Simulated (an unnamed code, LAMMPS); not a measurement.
# How settings change the result for glassy 61P2O5-28SrO-11Al2O3 (mol %) (97 atoms), part 3 of 3

Aim: see how far forces, energy, pressure and gap of glassy 61P2O5-28SrO-11Al2O3 (mol %) (97 atoms) move when the settings change, and what each change costs. A setting counts as converged where the r.m.s. difference of forces stays under 1 % of the r.m.s. force.

unnamed code; Kohn-Sham DFT, PBE, PAW (set soft_2), plane waves.

The cell: 22 P, 5 Sr, 4 Al and 66 O. The quench rate of 500 K/ps is many orders above laboratory rates. The starting topology of bonds comes from the classical model. Only the Γ point is sampled in the main run, in a cell whose shortest periodic width is 11 Å.

So far. Step 8 (A changed input): The fault in the input: too few bands (scf.n_extra_bands = 0, scf.occupations.method = "fermi_dirac" and scf.occupations.width = 0.3). The fix is to take out scf.n_extra_bands. Step 9 (Another setting: basis.ecutwfc = "450 eV"): Forces differ from the reference by 0.89 meV/Å r.m.s., 0.054 % of their size, well within a tolerance of 1 %; the energy by -2.7 meV/atom.

## 11. What the reference run shows

The comparisons rest on this run, so its electronic structure is set out here.

Neighbours are counted within 2.08 Å (O-P), 3.23 Å (O-Sr), 2.38 Å (O-Al).

Length of the force by element and coordination:

| element | coordination | atoms | mean length of the force (eV/Å) | spread | least | most |
| --- | --- | --- | --- | --- | --- | --- |
| Al | all | 4 | 1.96 | 0.431 | 1.27 | 2.45 |
| Al | 4 | 2 | 2.30 | 0.150 | 2.15 | 2.45 |
| Al | 5 | 2 | 1.63 | 0.359 | 1.27 | 1.99 |
| O | all | 66 | 2.02 | 1.22 | 0.209 | 6.17 |
| O | 1 | 4 | 1.52 | 0.609 | 0.766 | 2.35 |
| O | 2 | 52 | 2.06 | 1.32 | 0.209 | 6.17 |
| O | 3 | 10 | 2.00 | 0.692 | 0.725 | 3.08 |
| P | all | 22 | 3.95 | 1.11 | 2.34 | 6.63 |
| P | 4 | 21 | 4.02 | 1.10 | 2.34 | 6.63 |
| P | 5 | 1 | 2.58 | 0 | 2.58 | 2.58 |
| Sr | all | 5 | 1.69 | 0.707 | 0.901 | 2.56 |
| Sr | 5 | 1 | 2.47 | 0 | 2.47 | 2.47 |
| Sr | 6 | 2 | 1.73 | 0.831 | 0.901 | 2.56 |
| Sr | 7 | 2 | 1.27 | 0.261 | 1.00 | 1.53 |

Löwdin charges by element and coordination (they lack the spilled electrons, 0.100 e an atom on average):

| element | coordination | atoms | mean charge (e) | spread | least | most |
| --- | --- | --- | --- | --- | --- | --- |
| Al | all | 4 | 1.34 | 0.0173 | 1.33 | 1.37 |
| Al | 4 | 2 | 1.35 | 0.021 | 1.33 | 1.37 |
| Al | 5 | 2 | 1.34 | 0.0104 | 1.33 | 1.35 |
| O | all | 66 | -0.815 | 0.093 | -0.990 | -0.670 |
| O | 1 | 4 | -0.885 | 0.0564 | -0.936 | -0.793 |
| O | 2 | 52 | -0.793 | 0.0883 | -0.990 | -0.670 |
| O | 3 | 10 | -0.900 | 0.0587 | -0.984 | -0.776 |
| P | all | 22 | 2.23 | 0.0491 | 2.12 | 2.33 |
| P | 4 | 21 | 2.24 | 0.0427 | 2.18 | 2.33 |
| P | 5 | 1 | 2.12 | 0 | 2.12 | 2.12 |
| Sr | all | 5 | 1.78 | 0.0214 | 1.77 | 1.82 |
| Sr | 5 | 1 | 1.77 | 0 | 1.77 | 1.77 |
| Sr | 6 | 2 | 1.77 | 0.0069 | 1.77 | 1.78 |
| Sr | 7 | 2 | 1.80 | 0.0262 | 1.77 | 1.82 |

States in the cell by windows of 1 eV, zero at the Fermi level; the larger projections on atomic orbitals stand beside the total:

| from (eV) | to (eV) | total | O p | P p | O s |
| --- | --- | --- | --- | --- | --- |
| -10 | -9 | 12.4 | 8.7 | 1.3 | 1.1 |
| -9 | -8 | 30.7 | 23.5 | 3.0 | 2.6 |
| -8 | -7 | 38.4 | 31.2 | 2.8 | 2.5 |
| -7 | -6 | 45.3 | 38.3 | 2.5 | 2.5 |
| -6 | -5 | 46.2 | 40.3 | 2.1 | 1.8 |
| -5 | -4 | 48.6 | 43.8 | 1.9 | 1.3 |
| -4 | -3 | 55.0 | 51.1 | 1.4 | 0.7 |
| -3 | -2 | 35.0 | 32.8 | 0.8 | 0.3 |
| -2 | -1 | 22.3 | 21.1 | 0.4 | 0.2 |
| -1 | 0 | 8.7 | 8.3 | 0.1 | 0.0 |
| 0 | 1 | 2.1 | 1.2 | 0.1 | 0.2 |
| 1 | 2 | 3.1 | 0.4 | 0.6 | 0.6 |
| 2 | 3 | 11.2 | 1.3 | 1.9 | 1.4 |
| 3 | 4 | 15.9 | 1.7 | 3.4 | 1.7 |
| 4 | 5 | 31.2 | 3.0 | 7.2 | 2.6 |

With fixed occupations the program's Fermi level is the highest filled level.

Between -26 and -10 eV lie 212 more states.

The levels nearest the highest filled one (over half full), pooled over k-points and spins:

| level less the highest filled one (eV) | occupation |
| --- | --- |
| -1.15 | 2 |
| -0.925 | 2 |
| -0.865 | 2 |
| -0.808 | 2 |
| -0.309 | 2 |
| 0 | 2 |
| 0.993 | 0 |
| 1.92 | 0 |
| 2.05 | 0 |
| 2.38 | 0 |
| 2.55 | 0 |
| 2.70 | 0 |

Valence density in the ac plane at fractional y = 0.544, with atoms of P and Sr and O within 0.2 Å of it. It is the smooth field of the valence electrons, not physical close to the nuclei.

Ten steps, logarithmic in the rise over the least value, from '_' (0.0 e/Å³) to '@' (6.4 e/Å³), each cell a mean:
```
--..__....::==**##**++::..______________________..--**######**
::..__....::--==++==--..__________________________..==++**++==
........::======--::......::::..____________________..::----::
--::..::--++++==--....::==**++==::____________________..::----
----::::--==++==::..::==##@@@@**--..__________________..::--==
------------::::....::==##@@@@**--..____________________..::--
::--==++==::..____..::==++****==--....________....________....
::++##%%##==::____..--==++++++==------::..::--====::..______..
--**@@@@%%++::....::==++++======++**++--::==**%%%%++--..____..
--++%%%%##==::__..::--==++======++**++==--++%%@@@@##==..____..
::--==++==::..____..::------::::--====----==##%%%%**--..__....
::::::::......____..::------::............::======--....::::--
++--......::::......::----::..____________............::==****
##==::....::::::::::::::::..________________________..--**%%@@
**==::......::::--====--::..________________________..--**%%%%
++--..______..--++##%%**==..__________________..::----==++****
====::..____..==##@@@@%%++::________________..--++##****++--==
++++--..____..--**%%%%##==::________________::==##@@@@##**====
****==::..____..--====--::..____..::::::....::==##@@@@##++++**
**++==::..______........______::==++**++--....::==****==--==++
==--::..____________________..--**@@@@%%==::....::::::::::::--
::..............::::..______..--##@@@@%%++::..____..--==++==--
--........::::==++==--..____..::==**##++--..____..::++######++
==........::==++####++--..____..::----::..______..==##########
```
Columns run along a (11.1 Å), rows up along c (11.1 Å). Atoms in or near the plane, at fractional coordinates: P at (0.96, 0.28), Sr at (0.91, 0.00), O at (0.83, 0.24), O at (0.32, 0.30), O at (0.76, 0.59), O at (0.58, 0.11), O at (0.10, 0.63).

ELF in the ac plane at fractional y = 0.544, with atoms of P and Sr and O within 0.2 Å of it. It is the smooth field of the valence electrons, not physical close to the nuclei.

Values, 13 rows by 16 columns, each cell a mean:
```
0.20 0.03 0.13 0.34 0.66 0.47 0.05 0.01 0.03 0.04 0.02 0.01 0.08 0.68 0.72 0.71
0.19 0.06 0.51 0.58 0.22 0.08 0.38 0.47 0.25 0.03 0.01 0.01 0.00 0.07 0.20 0.28
0.43 0.16 0.45 0.68 0.24 0.30 0.80 0.77 0.66 0.14 0.00 0.00 0.00 0.03 0.38 0.66
0.23 0.53 0.37 0.10 0.03 0.21 0.60 0.68 0.30 0.11 0.03 0.11 0.23 0.06 0.11 0.19
0.62 0.66 0.77 0.31 0.08 0.39 0.47 0.33 0.52 0.70 0.19 0.60 0.77 0.59 0.04 0.07
0.42 0.69 0.57 0.14 0.04 0.17 0.30 0.21 0.58 0.67 0.23 0.70 0.68 0.66 0.05 0.06
0.40 0.09 0.14 0.16 0.05 0.27 0.47 0.20 0.09 0.14 0.06 0.20 0.32 0.13 0.39 0.64
0.71 0.13 0.28 0.22 0.23 0.27 0.16 0.07 0.01 0.00 0.02 0.02 0.01 0.10 0.69 0.74
0.45 0.09 0.03 0.20 0.70 0.69 0.59 0.18 0.01 0.00 0.01 0.09 0.42 0.41 0.40 0.52
0.59 0.38 0.04 0.33 0.79 0.77 0.69 0.15 0.06 0.10 0.02 0.28 0.80 0.63 0.64 0.19
0.73 0.53 0.07 0.05 0.29 0.38 0.17 0.10 0.59 0.72 0.42 0.10 0.64 0.75 0.38 0.48
0.26 0.11 0.05 0.04 0.14 0.11 0.01 0.25 0.76 0.61 0.72 0.15 0.08 0.23 0.38 0.29
0.28 0.09 0.17 0.29 0.70 0.59 0.08 0.08 0.50 0.60 0.33 0.05 0.10 0.74 0.54 0.74
```
Columns run along a (11.1 Å), rows up along c (11.1 Å). Atoms in or near the plane, at fractional coordinates: P at (0.96, 0.28), Sr at (0.91, 0.00), O at (0.83, 0.24), O at (0.32, 0.30), O at (0.76, 0.59), O at (0.58, 0.11), O at (0.10, 0.63).

Mean Löwdin charges: Al +1.34, O -0.81, P +2.23, Sr +1.78 e (they miss 1.7 % of the electrons, so they add up to more than the cell's charge).

## 12. Local order

Bonds and neighbours are counted at the geometry of the runs.

Density 2.78 g/cm³, 14.07 Å³ an atom.

g(r), total and by pair (bins of 0.2 Å):

| r (Å) | total | O-O | O-P | O-Sr | O-Al | P-P | P-Sr |
| --- | --- | --- | --- | --- | --- | --- | --- |
| 1.40 | 0.95 | 0.00 | 3.10 | 0.00 | 0.00 | 0.00 | 0.00 |
| 1.60 | 3.36 | 0.00 | 10.75 | 0.00 | 0.73 | 0.00 | 0.00 |
| 1.80 | 0.54 | 0.00 | 0.25 | 0.00 | 8.29 | 0.00 | 0.00 |
| 2.00 | 0.12 | 0.00 | 0.00 | 0.00 | 2.11 | 0.00 | 0.00 |
| 2.20 | 0.00 | 0.00 | 0.00 | 0.00 | 0.00 | 0.00 | 0.00 |
| 2.40 | 1.56 | 3.08 | 0.00 | 1.89 | 0.00 | 0.00 | 0.00 |
| 2.60 | 1.41 | 2.60 | 0.06 | 2.65 | 0.00 | 0.00 | 0.00 |
| 2.80 | 0.49 | 0.77 | 0.05 | 1.67 | 0.00 | 0.00 | 0.00 |
| 3.00 | 0.94 | 1.22 | 0.25 | 0.92 | 0.00 | 3.64 | 0.00 |
| 3.20 | 0.76 | 0.71 | 0.58 | 0.00 | 0.38 | 2.05 | 0.96 |
| 3.40 | 0.70 | 0.61 | 0.98 | 0.15 | 0.69 | 0.00 | 0.41 |
| 3.60 | 1.11 | 0.79 | 1.72 | 1.27 | 1.43 | 0.17 | 1.50 |
| 3.80 | 1.19 | 0.71 | 1.81 | 0.92 | 1.70 | 0.78 | 3.77 |
| 4.00 | 1.17 | 0.83 | 1.69 | 0.72 | 1.79 | 0.57 | 2.44 |
| 4.20 | 1.11 | 0.82 | 1.44 | 1.11 | 2.33 | 0.89 | 1.10 |
| 4.40 | 0.98 | 1.00 | 0.78 | 0.84 | 0.96 | 1.75 | 1.78 |
| 4.60 | 1.00 | 1.17 | 0.63 | 1.79 | 0.20 | 1.59 | 0.69 |
| 4.80 | 1.16 | 1.48 | 0.75 | 1.64 | 0.62 | 1.26 | 0.21 |
| 5.00 | 1.02 | 1.19 | 0.76 | 1.11 | 0.90 | 1.17 | 1.40 |
| 5.20 | 0.99 | 1.09 | 0.81 | 1.04 | 0.53 | 1.00 | 1.29 |
| 5.40 | 1.00 | 1.00 | 0.96 | 0.96 | 1.27 | 1.16 | 0.84 |

Bonds by pair of elements; cutoffs follow the first minimum of g(r), held within bounds set by covalent radii, and pairs that aren't listed don't count as bonded:

| pair A-B | cutoff (Å) | bonds | mean length (Å) | spread (Å) | shortest (Å) | B about A | A about B |
| --- | --- | --- | --- | --- | --- | --- | --- |
| O-P | 2.08 | 89 | 1.54 | 0.05 | 1.46 | 1.35 | 4.04 |
| O-Sr | 3.23 | 31 | 2.69 | 0.184 | 2.42 | 0.47 | 6.2 |
| O-Al | 2.38 | 18 | 1.83 | 0.097 | 1.67 | 0.273 | 4.5 |

How many atoms have how many bonded neighbours:

| element | mean | 1 | 2 | 3 | 4 | 5 | 6 | 7 |
| --- | --- | --- | --- | --- | --- | --- | --- | --- |
| Al | 4.5 | 0 | 0 | 0 | 2 | 2 | 0 | 0 |
| O | 2.09 | 4 | 52 | 10 | 0 | 0 | 0 | 0 |
| P | 4.04 | 0 | 0 | 0 | 21 | 1 | 0 | 0 |
| Sr | 6.2 | 0 | 0 | 0 | 0 | 1 | 2 | 2 |

Bond angles (no mean is given where the spread exceeds 20°):

| angle | count | mean (°) | spread (°) |
| --- | --- | --- | --- |
| O-P-O | 136 | 109 | 9 |
| O-Sr-O | 82 | - | - |
| O-Al-O | 32 | - | - |
| P-O-Sr | 30 | - | - |
| P-O-P | 24 | 159 | 10.1 |

Oxygen atoms by the number of network formers (Si, P, Ge, B, Al, As, Ga) bound to them:

| network formers bound to O | O atoms | per cent |
| --- | --- | --- |
| 0 | 0 | 0 |
| 1 | 25 | 37.9 |
| 2 | 41 | 62.1 |

Network units: each former by its oxygen neighbours and how many of them bridge to another former:

| former | O neighbours | bridging O | atoms |
| --- | --- | --- | --- |
| P | 4 | 2 | 7 |
| P | 4 | 3 | 10 |
| P | 4 | 4 | 4 |
| P | 5 | 4 | 1 |
| Al | 4 | 4 | 2 |
| Al | 5 | 5 | 2 |

Bond length by coordination (bonds to H left out):

| element | coordination | atoms | mean bond length (Å) |
| --- | --- | --- | --- |
| Al | 4 | 2 | 1.76 |
| Al | 5 | 2 | 1.89 |
| O | 1 | 4 | 1.53 |
| O | 2 | 52 | 1.74 |
| O | 3 | 10 | 2.22 |
| P | 4 | 21 | 1.53 |
| P | 5 | 1 | 1.67 |
| Sr | 5 | 1 | 2.57 |
| Sr | 6 | 2 | 2.71 |
| Sr | 7 | 2 | 2.73 |

Rings of the network by King's shortest-path rule, up to 12 atoms, one path for each pair of neighbours; H, halogens, alkali and alkaline-earth atoms are left out, and the last column divides by all other atoms, bonded or not:

| ring size (atoms) | rings | per network atom |
| --- | --- | --- |
| 8 | 2 | 0.022 |
| 10 | 2 | 0.022 |
| 12 | 2 | 0.022 |

For some of the pairs, g(r) has its first main peak near 2.5 Å (O-O), 1.5 Å (O-P), 2.6 Å (O-Sr), 1.8 Å (O-Al) and 3.1 Å (P-P). Counting bonds as in the table, 50 % of Al atoms have 4 and as many 5, 79 % of O atoms have 2, 95 % of P atoms have 4 and 40 % of Sr atoms have 6 and as many 7 bonded neighbours. The O-P-O angle averages 109° with a spread of 9°. 62 % of the oxygens bridge two formers (P and Al) and 38 % are non-bridging. The commonest P unit has 4 oxygens, 3 of them shared with other formers (10 of 22 atoms). Rings of 8, 10 and 12 atoms are the most common (33 % each of those counted); sizes run from 8 to 12, where the search stops.

The surroundings of O69, picked at random, nearest first, numbered as they follow in the input and with coordinates relative to it.

| atom | x | y | z | distance (Å) | bonds | Löwdin charge (e) | Fx | Fy | Fz (eV/Å) |
| --- | --- | --- | --- | --- | --- | --- | --- | --- | --- |
| O69 | 0.00 | 0.00 | 0.00 | 0.00 | 2 | -0.76 | 0.76 | -3.32 | 0.52 |
| P13 | -0.52 | 1.49 | 0.01 | 1.58 | 4 | 2.19 | 0.92 | 2.94 | 3.80 |
| P20 | 0.80 | -1.17 | -0.76 | 1.61 | 4 | 2.22 | -2.39 | 0.29 | 1.46 |
| O91 | -0.48 | 1.86 | -1.42 | 2.39 | 2 | -0.84 | -0.73 | 1.48 | -5.67 |
| O66 | -0.15 | -1.32 | -2.03 | 2.42 | 2 | -0.76 | -0.55 | -0.44 | -1.99 |
| O37 | 0.50 | 2.33 | 0.75 | 2.49 | 1 | -0.94 | 0.35 | -0.50 | 0.47 |
| O76 | 2.03 | -0.60 | -1.41 | 2.54 | 3 | -0.78 | 1.40 | 0.83 | -0.87 |
| O65 | 0.58 | -2.50 | -0.09 | 2.57 | 3 | -0.88 | 0.56 | 0.20 | 0.41 |
| O78 | -1.89 | 1.65 | 0.62 | 2.59 | 2 | -0.98 | -1.40 | -1.11 | 0.42 |

The column of bonds counts only the pairs O-P within 2.08 Å, O-Sr within 3.23 Å, O-Al within 2.38 Å; other neighbours, such as metal atoms beside each other in a compound, aren't counted, and periodic images can show an atom twice.

## 13. What came out

| Quantity | Value |
| --- | --- |
| free energy per atom | -762.7657 eV/atom |
| pressure | 2.499 GPa |
| r.m.s. force component | 1.627 eV/Å |
| gap (highest filled to lowest empty level) | 0.9929 eV |
| wall time of the 6 DFT runs | 12 min |

**Reading.** Tightening the reference moves its forces by 0.054 % with a cutoff of 450 eV and 0.22 % with the k-mesh 2×2×2, within the tolerance. Of the other numerical variants, cutoff 350 eV (0.44 %) stays within 1 % of the reference. Among the changes of functional, dispersion, potentials or spin set against this reference, functional r2SCAN (500 eV) moves the forces most, by 246 meV/Å r.m.s. (15 %).

Between filled and empty levels lie 0.993 eV (at Γ alone); a semilocal functional tends to put such gaps too low. In a disordered cell it changes from sample to sample, and tail or defect levels can set it. Counting bonds as in the table, 50 % of Al atoms have 4 and as many 5, 79 % of O atoms have 2, 95 % of P atoms have 4 and 40 % of Sr atoms have 6 and as many 7 bonded neighbours. 62 % of the oxygens bridge two formers (P and Al) and 38 % are non-bridging.

**Limits.** The force components of 1.6 eV/Å r.m.s. reflect the temperature of the frame as well as the gap between the generating potential and DFT. The pressure of 2.5 GPa is that of one thermal frame, in which the classical model's bond lengths enter as well as the volume, without the kinetic term.

Wall times in the study that this comes from, which may hold more runs than are used here (Sr5Al4P22O66, 97 atoms), on shared hosts:

| program | run | level | k-mesh | cutoff | hardware | wall time |
| --- | --- | --- | --- | --- | --- | --- |
| unnamed code | SCF and DOS | PBE | 1×1×1 | 420 eV | 4 threads of AMD EPYC 7R43 (Zen 3) | 59 s |
| unnamed code | SCF and DOS | PBE | 1×1×1 | 930 eV | 4 threads of AMD EPYC 7R43 (Zen 3) | 2.7 min |
| unnamed code | SCF and DOS | PBE | 2×2×2 | 420 eV | 4 threads of AMD EPYC 7R43 (Zen 3) | 6.2 min |
| unnamed code | SCF and DOS | PBE | 1×1×1 | 350 eV | 4 threads of AMD EPYC 7R43 (Zen 3) | 28 s |
| unnamed code | SCF and DOS | r2SCAN | 1×1×1 | 500 eV | 4 threads of AMD EPYC 7R43 (Zen 3) | 65 s |
| unnamed code | SCF and DOS | PBE | 1×1×1 | 450 eV | 4 threads of AMD EPYC 7R43 (Zen 3) | 50 s |

[Logs are printed without paths, hosts, clocks, repeated set-up lines and the standing remarks that a program may print on its own settings, such as how far it seeks lower states.]

[Hosts, paths, dates, database ids (printed as entryN), source tags and the programs' standing remarks are cut or masked in the printed files.]
